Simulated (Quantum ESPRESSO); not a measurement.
# 1T-NiCl2, 1 layer: parallel layout and speed, part 3 of 4

Wanted: time, iterations and memory of 1T-NiCl2, 1 layer by layout of ranks, pools and threads.

Quantum ESPRESSO 7.5; plane-wave DFT, PBE, GBRV ultrasoft pseudopotentials.

So far. Step 4 (SCF with pw.x: 4 ranks, 1 pool, 1 thread a rank): Counted from each run's own zero (the Fermi level), the vacuum level differs from the first run's by -1 meV. Step 5 (SCF with pw.x: 2 ranks, 2 pools, 2 threads a rank): Counted from each run's own zero (the Fermi level), the vacuum level differs from the first run's by +3 meV.

**6. Ground state: 2 ranks, 1 pool, 2 threads a rank**

Contents of c4.in:

```
&control
  prefix = 'c4'
  outdir = './out'
  pseudo_dir = './pseudo'
  calculation = 'scf'
  tprnfor = .true.
/
&system
  ibrav = 0
  nat = 3
  ntyp = 2
  ecutwfc = 40
  ecutrho = 200
  occupations = 'smearing'
  smearing = 'fd'
  degauss = 0.004
  assume_isolated = 'esm'
  esm_bc = 'bc1'
  nspin = 2
  starting_magnetization(2) = 0.33
/
&electrons
  conv_thr = 1e-07
  mixing_beta = 0.4
  electron_maxstep = 120
  mixing_mode = 'local-TF'
/
ATOMIC_SPECIES
  Cl  35.4500  cl_pbe_v1.4.uspp.F.UPF
  Ni  58.6934  ni_pbe_v1.4.uspp.F.UPF
CELL_PARAMETERS angstrom
  3.50000000000000 0.00000000000000 0.00000000000000
  -1.75000000000000 3.03108891324554 0.00000000000000
  0.00000000000000 0.00000000000000 18.82886923170211
ATOMIC_POSITIONS crystal
  Cl  0.666666666667 0.333333333333 -0.048565561989
  Ni  0.000000000000 0.000000000000 0.000000000000
  Cl  0.333333333333 0.666666666667 0.048565561989
K_POINTS automatic
  12 12 1 0 0 0
```

Run with:

```bash
$ OMP_NUM_THREADS=2 mpirun -n 2 pw.x -nk 1 -in c4.in > c4.out
```

Output:

```text
[banner, memory and clock lines left out]
Program PWSCF v.7.5 starts
[...]
Message from routine setup:
[...]
number of electrons       =        32.00
     number of Kohn-Sham states=           20
     kinetic-energy cutoff     =      40.0000  Ry
     charge density cutoff     =     200.0000  Ry
[...]
number of k points=    19  Fermi-Dirac smearing, width (Ry)=  0.0040
[...]
Dense  grid:    64295 G-vectors     FFT dimensions: (  30,  30, 162)
[...]
negative rho (up, down):  1.748E-02 1.703E-02
     Starting wfcs are   21 randomized atomic wfcs
[...]
negative rho (up, down):  4.484E-02 3.186E-02
[...]
estimated scf accuracy    <      31.53680071 Ry
     total magnetization       =     0.77 Bohr mag/cell
     absolute magnetization    =     2.29 Bohr mag/cell
[...]
negative rho (up, down):  4.163E-02 3.297E-02
[...]
estimated scf accuracy    <       0.45846309 Ry
     total magnetization       =     2.00 Bohr mag/cell
     absolute magnetization    =     2.14 Bohr mag/cell
[...]
negative rho (up, down):  3.592E-02 3.216E-02
[...]
estimated scf accuracy    <       0.20864515 Ry
     total magnetization       =     2.00 Bohr mag/cell
     absolute magnetization    =     2.08 Bohr mag/cell
[...]
negative rho (up, down):  3.324E-02 3.128E-02
[...]
estimated scf accuracy    <       0.02473253 Ry
     total magnetization       =     2.00 Bohr mag/cell
     absolute magnetization    =     2.09 Bohr mag/cell
[...]
negative rho (up, down):  3.001E-02 2.904E-02
[...]
estimated scf accuracy    <       0.00705803 Ry
     total magnetization       =     2.00 Bohr mag/cell
     absolute magnetization    =     2.07 Bohr mag/cell
[...]
negative rho (up, down):  2.852E-02 2.756E-02
[...]
estimated scf accuracy    <       0.00460399 Ry
     total magnetization       =     2.00 Bohr mag/cell
     absolute magnetization    =     2.07 Bohr mag/cell
[...]
negative rho (up, down):  2.357E-02 2.252E-02
[...]
estimated scf accuracy    <       0.00108382 Ry
     total magnetization       =     2.00 Bohr mag/cell
     absolute magnetization    =     2.07 Bohr mag/cell
[...]
negative rho (up, down):  2.106E-02 1.998E-02
[...]
estimated scf accuracy    <       0.00349313 Ry
     total magnetization       =     2.00 Bohr mag/cell
     absolute magnetization    =     2.06 Bohr mag/cell
[...]
negative rho (up, down):  1.828E-02 1.727E-02
[...]
estimated scf accuracy    <       0.00070063 Ry
     total magnetization       =     2.00 Bohr mag/cell
     absolute magnetization    =     2.06 Bohr mag/cell
[...]
negative rho (up, down):  1.613E-02 1.555E-02
[...]
estimated scf accuracy    <       0.00032403 Ry
     total magnetization       =     2.00 Bohr mag/cell
     absolute magnetization    =     2.06 Bohr mag/cell
[...]
negative rho (up, down):  1.569E-02 1.538E-02
[...]
estimated scf accuracy    <       0.00019283 Ry
     total magnetization       =     2.00 Bohr mag/cell
     absolute magnetization    =     2.06 Bohr mag/cell
[...]
negative rho (up, down):  1.580E-02 1.546E-02
[...]
estimated scf accuracy    <       0.00001692 Ry
     total magnetization       =     2.00 Bohr mag/cell
     absolute magnetization    =     2.06 Bohr mag/cell
[...]
negative rho (up, down):  1.580E-02 1.546E-02
[...]
estimated scf accuracy    <       0.00002200 Ry
     total magnetization       =     2.00 Bohr mag/cell
     absolute magnetization    =     2.06 Bohr mag/cell
[...]
negative rho (up, down):  1.577E-02 1.544E-02
[...]
estimated scf accuracy    <       0.00001582 Ry
     total magnetization       =     2.00 Bohr mag/cell
     absolute magnetization    =     2.06 Bohr mag/cell
[...]
negative rho (up, down):  1.577E-02 1.544E-02
[...]
estimated scf accuracy    <       0.00000495 Ry
     total magnetization       =     2.00 Bohr mag/cell
     absolute magnetization    =     2.06 Bohr mag/cell
[...]
negative rho (up, down):  1.577E-02 1.544E-02
[...]
estimated scf accuracy    <       0.00000043 Ry
     total magnetization       =     2.00 Bohr mag/cell
     absolute magnetization    =     2.06 Bohr mag/cell
[...]
negative rho (up, down):  1.578E-02 1.545E-02
[...]
estimated scf accuracy    <       0.00000012 Ry
     total magnetization       =     2.00 Bohr mag/cell
     absolute magnetization    =     2.06 Bohr mag/cell
[...]
negative rho (up, down):  1.577E-02 1.543E-02
[...]
the Fermi energy is    -5.3594 ev
!    total energy              =    -409.88140712 Ry
     estimated scf accuracy    <       0.00000006 Ry
     smearing contrib. (-TS)   =      -0.00005345 Ry
     internal energy E=F+TS    =    -409.88135367 Ry
[...]
one-electron contribution =     291.87586914 Ry
     hartree contribution      =    -148.97591561 Ry
     xc contribution           =     -54.75954514 Ry
     ewald contribution        =    -498.02176207 Ry
     total magnetization       =     2.00 Bohr mag/cell
     absolute magnetization    =     2.06 Bohr mag/cell
     convergence has been achieved in  18 iterations
     negative rho (up, down):  1.577E-02 1.543E-02
[...]
Total force =     0.241918     Total SCF correction =     0.000509
[...]
```

Run time: 90 s. Hardware: 2 MPI ranks of Arm Neoverse V1, shared host; peak memory 0.41 GiB; 4.7 min of CPU time.

Read from the output:

| Item | Value |
| --- | --- |
| Fermi energy | -5.359 eV |
| vacuum line at the lower end of the cell, over the Fermi level | 5.359 eV |
| vacuum line at the upper end of the cell, over the Fermi level | 5.359 eV |

The program's own clock; routines nest. Time by routine:

```
     routine  wall time (s)   calls
       PWSCF          89.15       1
   electrons          86.98       1
     c_bands          67.69      18
     cegterg          65.34     684
       h_psi          50.42    8572
    vloc_psi          44.83    8572
        fftw          44.14  123534
    sum_band          12.73      18
        newd           4.18      19
     cdiaghg           3.51    8534
      calbec           3.44    9408
h_psi:calbec           2.82    8572
  add_vuspsi           2.53    8572
       s_psi           2.35    8572
```

Counted from each run's own zero (the Fermi level), the vacuum level differs from the first run's by -3 meV.

**7. SCF with pw.x: 1 rank, 1 pool, 4 threads a rank**

c5.in is the input of step 6 with these lines changed:

```diff
@@ -1,3 +1,3 @@
 &control
-  prefix = 'c4'
+  prefix = 'c5'
   outdir = './out'
```

Run with:

```bash
$ OMP_NUM_THREADS=4 pw.x -nk 1 -in c5.in > c5.out
```

Output:

```text
[banner, memory and clock lines left out]
Program PWSCF v.7.5 starts
[...]
Message from routine setup:
[...]
number of electrons       =        32.00
     number of Kohn-Sham states=           20
     kinetic-energy cutoff     =      40.0000  Ry
     charge density cutoff     =     200.0000  Ry
[...]
number of k points=    19  Fermi-Dirac smearing, width (Ry)=  0.0040
[...]
Dense  grid:    64295 G-vectors     FFT dimensions: (  30,  30, 162)
[...]
negative rho (up, down):  1.748E-02 1.703E-02
     Starting wfcs are   21 randomized atomic wfcs
[...]
negative rho (up, down):  4.494E-02 3.218E-02
[...]
estimated scf accuracy    <      31.41786008 Ry
     total magnetization       =     0.82 Bohr mag/cell
     absolute magnetization    =     2.31 Bohr mag/cell
[...]
negative rho (up, down):  4.169E-02 3.326E-02
[...]
estimated scf accuracy    <       0.46763408 Ry
     total magnetization       =     2.00 Bohr mag/cell
     absolute magnetization    =     2.13 Bohr mag/cell
[...]
negative rho (up, down):  3.610E-02 3.223E-02
[...]
estimated scf accuracy    <       0.21337322 Ry
     total magnetization       =     2.00 Bohr mag/cell
     absolute magnetization    =     2.08 Bohr mag/cell
[...]
negative rho (up, down):  3.306E-02 3.105E-02
[...]
estimated scf accuracy    <       0.03048732 Ry
     total magnetization       =     2.00 Bohr mag/cell
     absolute magnetization    =     2.09 Bohr mag/cell
[...]
negative rho (up, down):  2.964E-02 2.867E-02
[...]
estimated scf accuracy    <       0.00746201 Ry
     total magnetization       =     2.00 Bohr mag/cell
     absolute magnetization    =     2.07 Bohr mag/cell
[...]
negative rho (up, down):  2.817E-02 2.719E-02
[...]
estimated scf accuracy    <       0.00442353 Ry
     total magnetization       =     2.00 Bohr mag/cell
     absolute magnetization    =     2.07 Bohr mag/cell
[...]
negative rho (up, down):  2.347E-02 2.247E-02
[...]
estimated scf accuracy    <       0.00099135 Ry
     total magnetization       =     2.00 Bohr mag/cell
     absolute magnetization    =     2.07 Bohr mag/cell
[...]
negative rho (up, down):  2.078E-02 1.971E-02
[...]
estimated scf accuracy    <       0.00268481 Ry
     total magnetization       =     2.00 Bohr mag/cell
     absolute magnetization    =     2.06 Bohr mag/cell
[...]
negative rho (up, down):  1.816E-02 1.718E-02
[...]
estimated scf accuracy    <       0.00068232 Ry
     total magnetization       =     2.00 Bohr mag/cell
     absolute magnetization    =     2.06 Bohr mag/cell
[...]
negative rho (up, down):  1.598E-02 1.544E-02
[...]
estimated scf accuracy    <       0.00026314 Ry
     total magnetization       =     2.00 Bohr mag/cell
     absolute magnetization    =     2.06 Bohr mag/cell
[...]
negative rho (up, down):  1.568E-02 1.538E-02
[...]
estimated scf accuracy    <       0.00017628 Ry
     total magnetization       =     2.00 Bohr mag/cell
     absolute magnetization    =     2.06 Bohr mag/cell
[...]
negative rho (up, down):  1.580E-02 1.547E-02
[...]
estimated scf accuracy    <       0.00002449 Ry
     total magnetization       =     2.00 Bohr mag/cell
     absolute magnetization    =     2.06 Bohr mag/cell
[...]
negative rho (up, down):  1.580E-02 1.547E-02
[...]
estimated scf accuracy    <       0.00001430 Ry
     total magnetization       =     2.00 Bohr mag/cell
     absolute magnetization    =     2.06 Bohr mag/cell
[...]
negative rho (up, down):  1.574E-02 1.542E-02
[...]
estimated scf accuracy    <       0.00001224 Ry
     total magnetization       =     2.00 Bohr mag/cell
     absolute magnetization    =     2.06 Bohr mag/cell
[...]
negative rho (up, down):  1.576E-02 1.543E-02
[...]
estimated scf accuracy    <       0.00000458 Ry
     total magnetization       =     2.00 Bohr mag/cell
     absolute magnetization    =     2.06 Bohr mag/cell
[...]
negative rho (up, down):  1.577E-02 1.544E-02
[...]
estimated scf accuracy    <       0.00000018 Ry
     total magnetization       =     2.00 Bohr mag/cell
     absolute magnetization    =     2.06 Bohr mag/cell
[...]
negative rho (up, down):  1.577E-02 1.543E-02
[...]
the Fermi energy is    -5.3624 ev
!    total energy              =    -409.88140713 Ry
     estimated scf accuracy    <       0.00000008 Ry
     smearing contrib. (-TS)   =      -0.00005335 Ry
     internal energy E=F+TS    =    -409.88135378 Ry
[...]
one-electron contribution =     291.88271985 Ry
     hartree contribution      =    -148.98311084 Ry
     xc contribution           =     -54.75920072 Ry
     ewald contribution        =    -498.02176207 Ry
     total magnetization       =     2.00 Bohr mag/cell
     absolute magnetization    =     2.06 Bohr mag/cell
     convergence has been achieved in  17 iterations
     negative rho (up, down):  1.577E-02 1.543E-02
[...]
Total force =     0.242086     Total SCF correction =     0.000269
[...]
```

It took 6.6 min on 1 MPI rank; peak memory 0.36 GiB.

Numbers from this step:

- Fermi energy: -5.362 eV
- vacuum line at the lower end of the cell, over the Fermi level: 5.362 eV
- vacuum line at the upper end of the cell, over the Fermi level: 5.362 eV

The program's own clock; routines nest. Time by routine:

| routine | wall time (s) | calls |
| --- | --- | --- |
| PWSCF | 396.2 | 1 |
| electrons | 389.3 | 1 |
| fftw | 332.7 | 119996 |
| c_bands | 318.5 | 17 |
| cegterg | 314.3 | 646 |
| h_psi | 301.9 | 8504 |
| vloc_psi | 295.8 | 8504 |
| sum_band | 60.81 | 17 |
| newd | 7.45 | 18 |
| init_run | 5.93 | 1 |
| wfcinit | 5.03 | 1 |
| calbec | 3.61 | 9302 |
| cdiaghg | 3.4 | 8466 |
| h_psi:calbec | 2.97 | 8504 |

Counted from each run's own zero (the Fermi level), the vacuum level differs from the first run's by +0 meV.

**8. SCF with pw.x: 2 ranks, 2 pools, 1 thread a rank**

c6.in is the input of step 7 with these lines changed:

```diff
@@ -1,3 +1,3 @@
 &control
-  prefix = 'c5'
+  prefix = 'c6'
   outdir = './out'
```

Run with:

```bash
$ OMP_NUM_THREADS=1 mpirun -n 2 pw.x -nk 2 -in c6.in > c6.out
```

Output:

```text
[banner, memory and clock lines left out]
Program PWSCF v.7.5 starts
[...]
Message from routine setup:
[...]
number of electrons       =        32.00
     number of Kohn-Sham states=           20
     kinetic-energy cutoff     =      40.0000  Ry
     charge density cutoff     =     200.0000  Ry
[...]
number of k points=    19  Fermi-Dirac smearing, width (Ry)=  0.0040
[...]
Dense  grid:    64295 G-vectors     FFT dimensions: (  30,  30, 162)
[...]
negative rho (up, down):  1.748E-02 1.703E-02
     Starting wfcs are   21 randomized atomic wfcs
[...]
negative rho (up, down):  4.306E-02 3.248E-02
[...]
estimated scf accuracy    <      31.33045615 Ry
     total magnetization       =     0.83 Bohr mag/cell
     absolute magnetization    =     2.28 Bohr mag/cell
[...]
negative rho (up, down):  4.051E-02 3.348E-02
[...]
estimated scf accuracy    <       0.47120373 Ry
     total magnetization       =     2.00 Bohr mag/cell
     absolute magnetization    =     2.13 Bohr mag/cell
[...]
negative rho (up, down):  3.559E-02 3.234E-02
[...]
estimated scf accuracy    <       0.21053058 Ry
     total magnetization       =     2.00 Bohr mag/cell
     absolute magnetization    =     2.08 Bohr mag/cell
[...]
negative rho (up, down):  3.295E-02 3.114E-02
[...]
estimated scf accuracy    <       0.02748796 Ry
     total magnetization       =     2.00 Bohr mag/cell
     absolute magnetization    =     2.09 Bohr mag/cell
[...]
negative rho (up, down):  2.976E-02 2.879E-02
[...]
estimated scf accuracy    <       0.00736741 Ry
     total magnetization       =     2.00 Bohr mag/cell
     absolute magnetization    =     2.07 Bohr mag/cell
[...]
negative rho (up, down):  2.815E-02 2.718E-02
[...]
estimated scf accuracy    <       0.00366540 Ry
     total magnetization       =     2.00 Bohr mag/cell
     absolute magnetization    =     2.07 Bohr mag/cell
[...]
negative rho (up, down):  2.412E-02 2.307E-02
[...]
estimated scf accuracy    <       0.00093981 Ry
     total magnetization       =     2.00 Bohr mag/cell
     absolute magnetization    =     2.07 Bohr mag/cell
[...]
negative rho (up, down):  2.055E-02 1.946E-02
[...]
estimated scf accuracy    <       0.00166438 Ry
     total magnetization       =     2.00 Bohr mag/cell
     absolute magnetization    =     2.06 Bohr mag/cell
[...]
negative rho (up, down):  1.786E-02 1.692E-02
[...]
estimated scf accuracy    <       0.00065401 Ry
     total magnetization       =     2.00 Bohr mag/cell
     absolute magnetization    =     2.06 Bohr mag/cell
[...]
negative rho (up, down):  1.586E-02 1.540E-02
[...]
estimated scf accuracy    <       0.00032993 Ry
     total magnetization       =     2.00 Bohr mag/cell
     absolute magnetization    =     2.06 Bohr mag/cell
[...]
negative rho (up, down):  1.576E-02 1.544E-02
[...]
estimated scf accuracy    <       0.00008680 Ry
     total magnetization       =     2.00 Bohr mag/cell
     absolute magnetization    =     2.06 Bohr mag/cell
[...]
negative rho (up, down):  1.576E-02 1.545E-02
[...]
estimated scf accuracy    <       0.00001929 Ry
     total magnetization       =     2.00 Bohr mag/cell
     absolute magnetization    =     2.06 Bohr mag/cell
[...]
negative rho (up, down):  1.577E-02 1.546E-02
[...]
estimated scf accuracy    <       0.00000326 Ry
     total magnetization       =     2.00 Bohr mag/cell
     absolute magnetization    =     2.06 Bohr mag/cell
[...]
negative rho (up, down):  1.577E-02 1.544E-02
[...]
estimated scf accuracy    <       0.00000177 Ry
     total magnetization       =     2.00 Bohr mag/cell
     absolute magnetization    =     2.06 Bohr mag/cell
[...]
negative rho (up, down):  1.577E-02 1.544E-02
[...]
estimated scf accuracy    <       0.00000040 Ry
     total magnetization       =     2.00 Bohr mag/cell
     absolute magnetization    =     2.06 Bohr mag/cell
[...]
negative rho (up, down):  1.577E-02 1.544E-02
[...]
estimated scf accuracy    <       0.00000017 Ry
     total magnetization       =     2.00 Bohr mag/cell
     absolute magnetization    =     2.06 Bohr mag/cell
[...]
negative rho (up, down):  1.577E-02 1.543E-02
[...]
the Fermi energy is    -5.3628 ev
!    total energy              =    -409.88140709 Ry
     estimated scf accuracy    <       0.00000008 Ry
     smearing contrib. (-TS)   =      -0.00005328 Ry
     internal energy E=F+TS    =    -409.88135381 Ry
[...]
one-electron contribution =     291.88780783 Ry
     hartree contribution      =    -148.98840882 Ry
     xc contribution           =     -54.75899075 Ry
     ewald contribution        =    -498.02176207 Ry
     total magnetization       =     2.00 Bohr mag/cell
     absolute magnetization    =     2.06 Bohr mag/cell
     convergence has been achieved in  17 iterations
     negative rho (up, down):  1.577E-02 1.543E-02
[...]
Total force =     0.242263     Total SCF correction =     0.000642
[...]
```

Elapsed: 2 min, on 2 MPI ranks; peak memory 0.46 GiB.

Read from the output:

- Fermi energy: -5.363 eV
- vacuum line at the lower end of the cell, over the Fermi level: 5.363 eV
- vacuum line at the upper end of the cell, over the Fermi level: 5.363 eV

The program's own clock; routines nest. Time by routine:

```
     routine  wall time (s)  calls
       PWSCF          118.7      1
   electrons          115.8      1
     c_bands          90.13     17
     cegterg          81.69    323
       h_psi          62.46   4174
        fftw          56.41  58050
    vloc_psi          53.85   4174
    sum_band          14.82     17
      calbec           5.12   4573
     mix_rho           4.97     17
  add_vuspsi           4.32   4174
        newd           4.24     18
       s_psi            4.1   4174
h_psi:calbec            4.1   4174
```

Counted from each run's own zero (the Fermi level), the vacuum level differs from the first run's by +1 meV.

[end of part 3 of 4]

[Logs are printed without paths, hosts, clocks, repeated set-up lines and the standing remarks that a program may print on its own settings, such as how far it seeks lower states.]

[Hosts, paths, dates, database ids (printed as entryN), source tags and the programs' standing remarks are cut or masked in the printed files.]

[Maps of the electrostatic potential energy from the unnamed code leave out the sawtooth potential of an applied field or a dipole correction, so their vacuum need not be flat; planar profiles and work functions include it.]
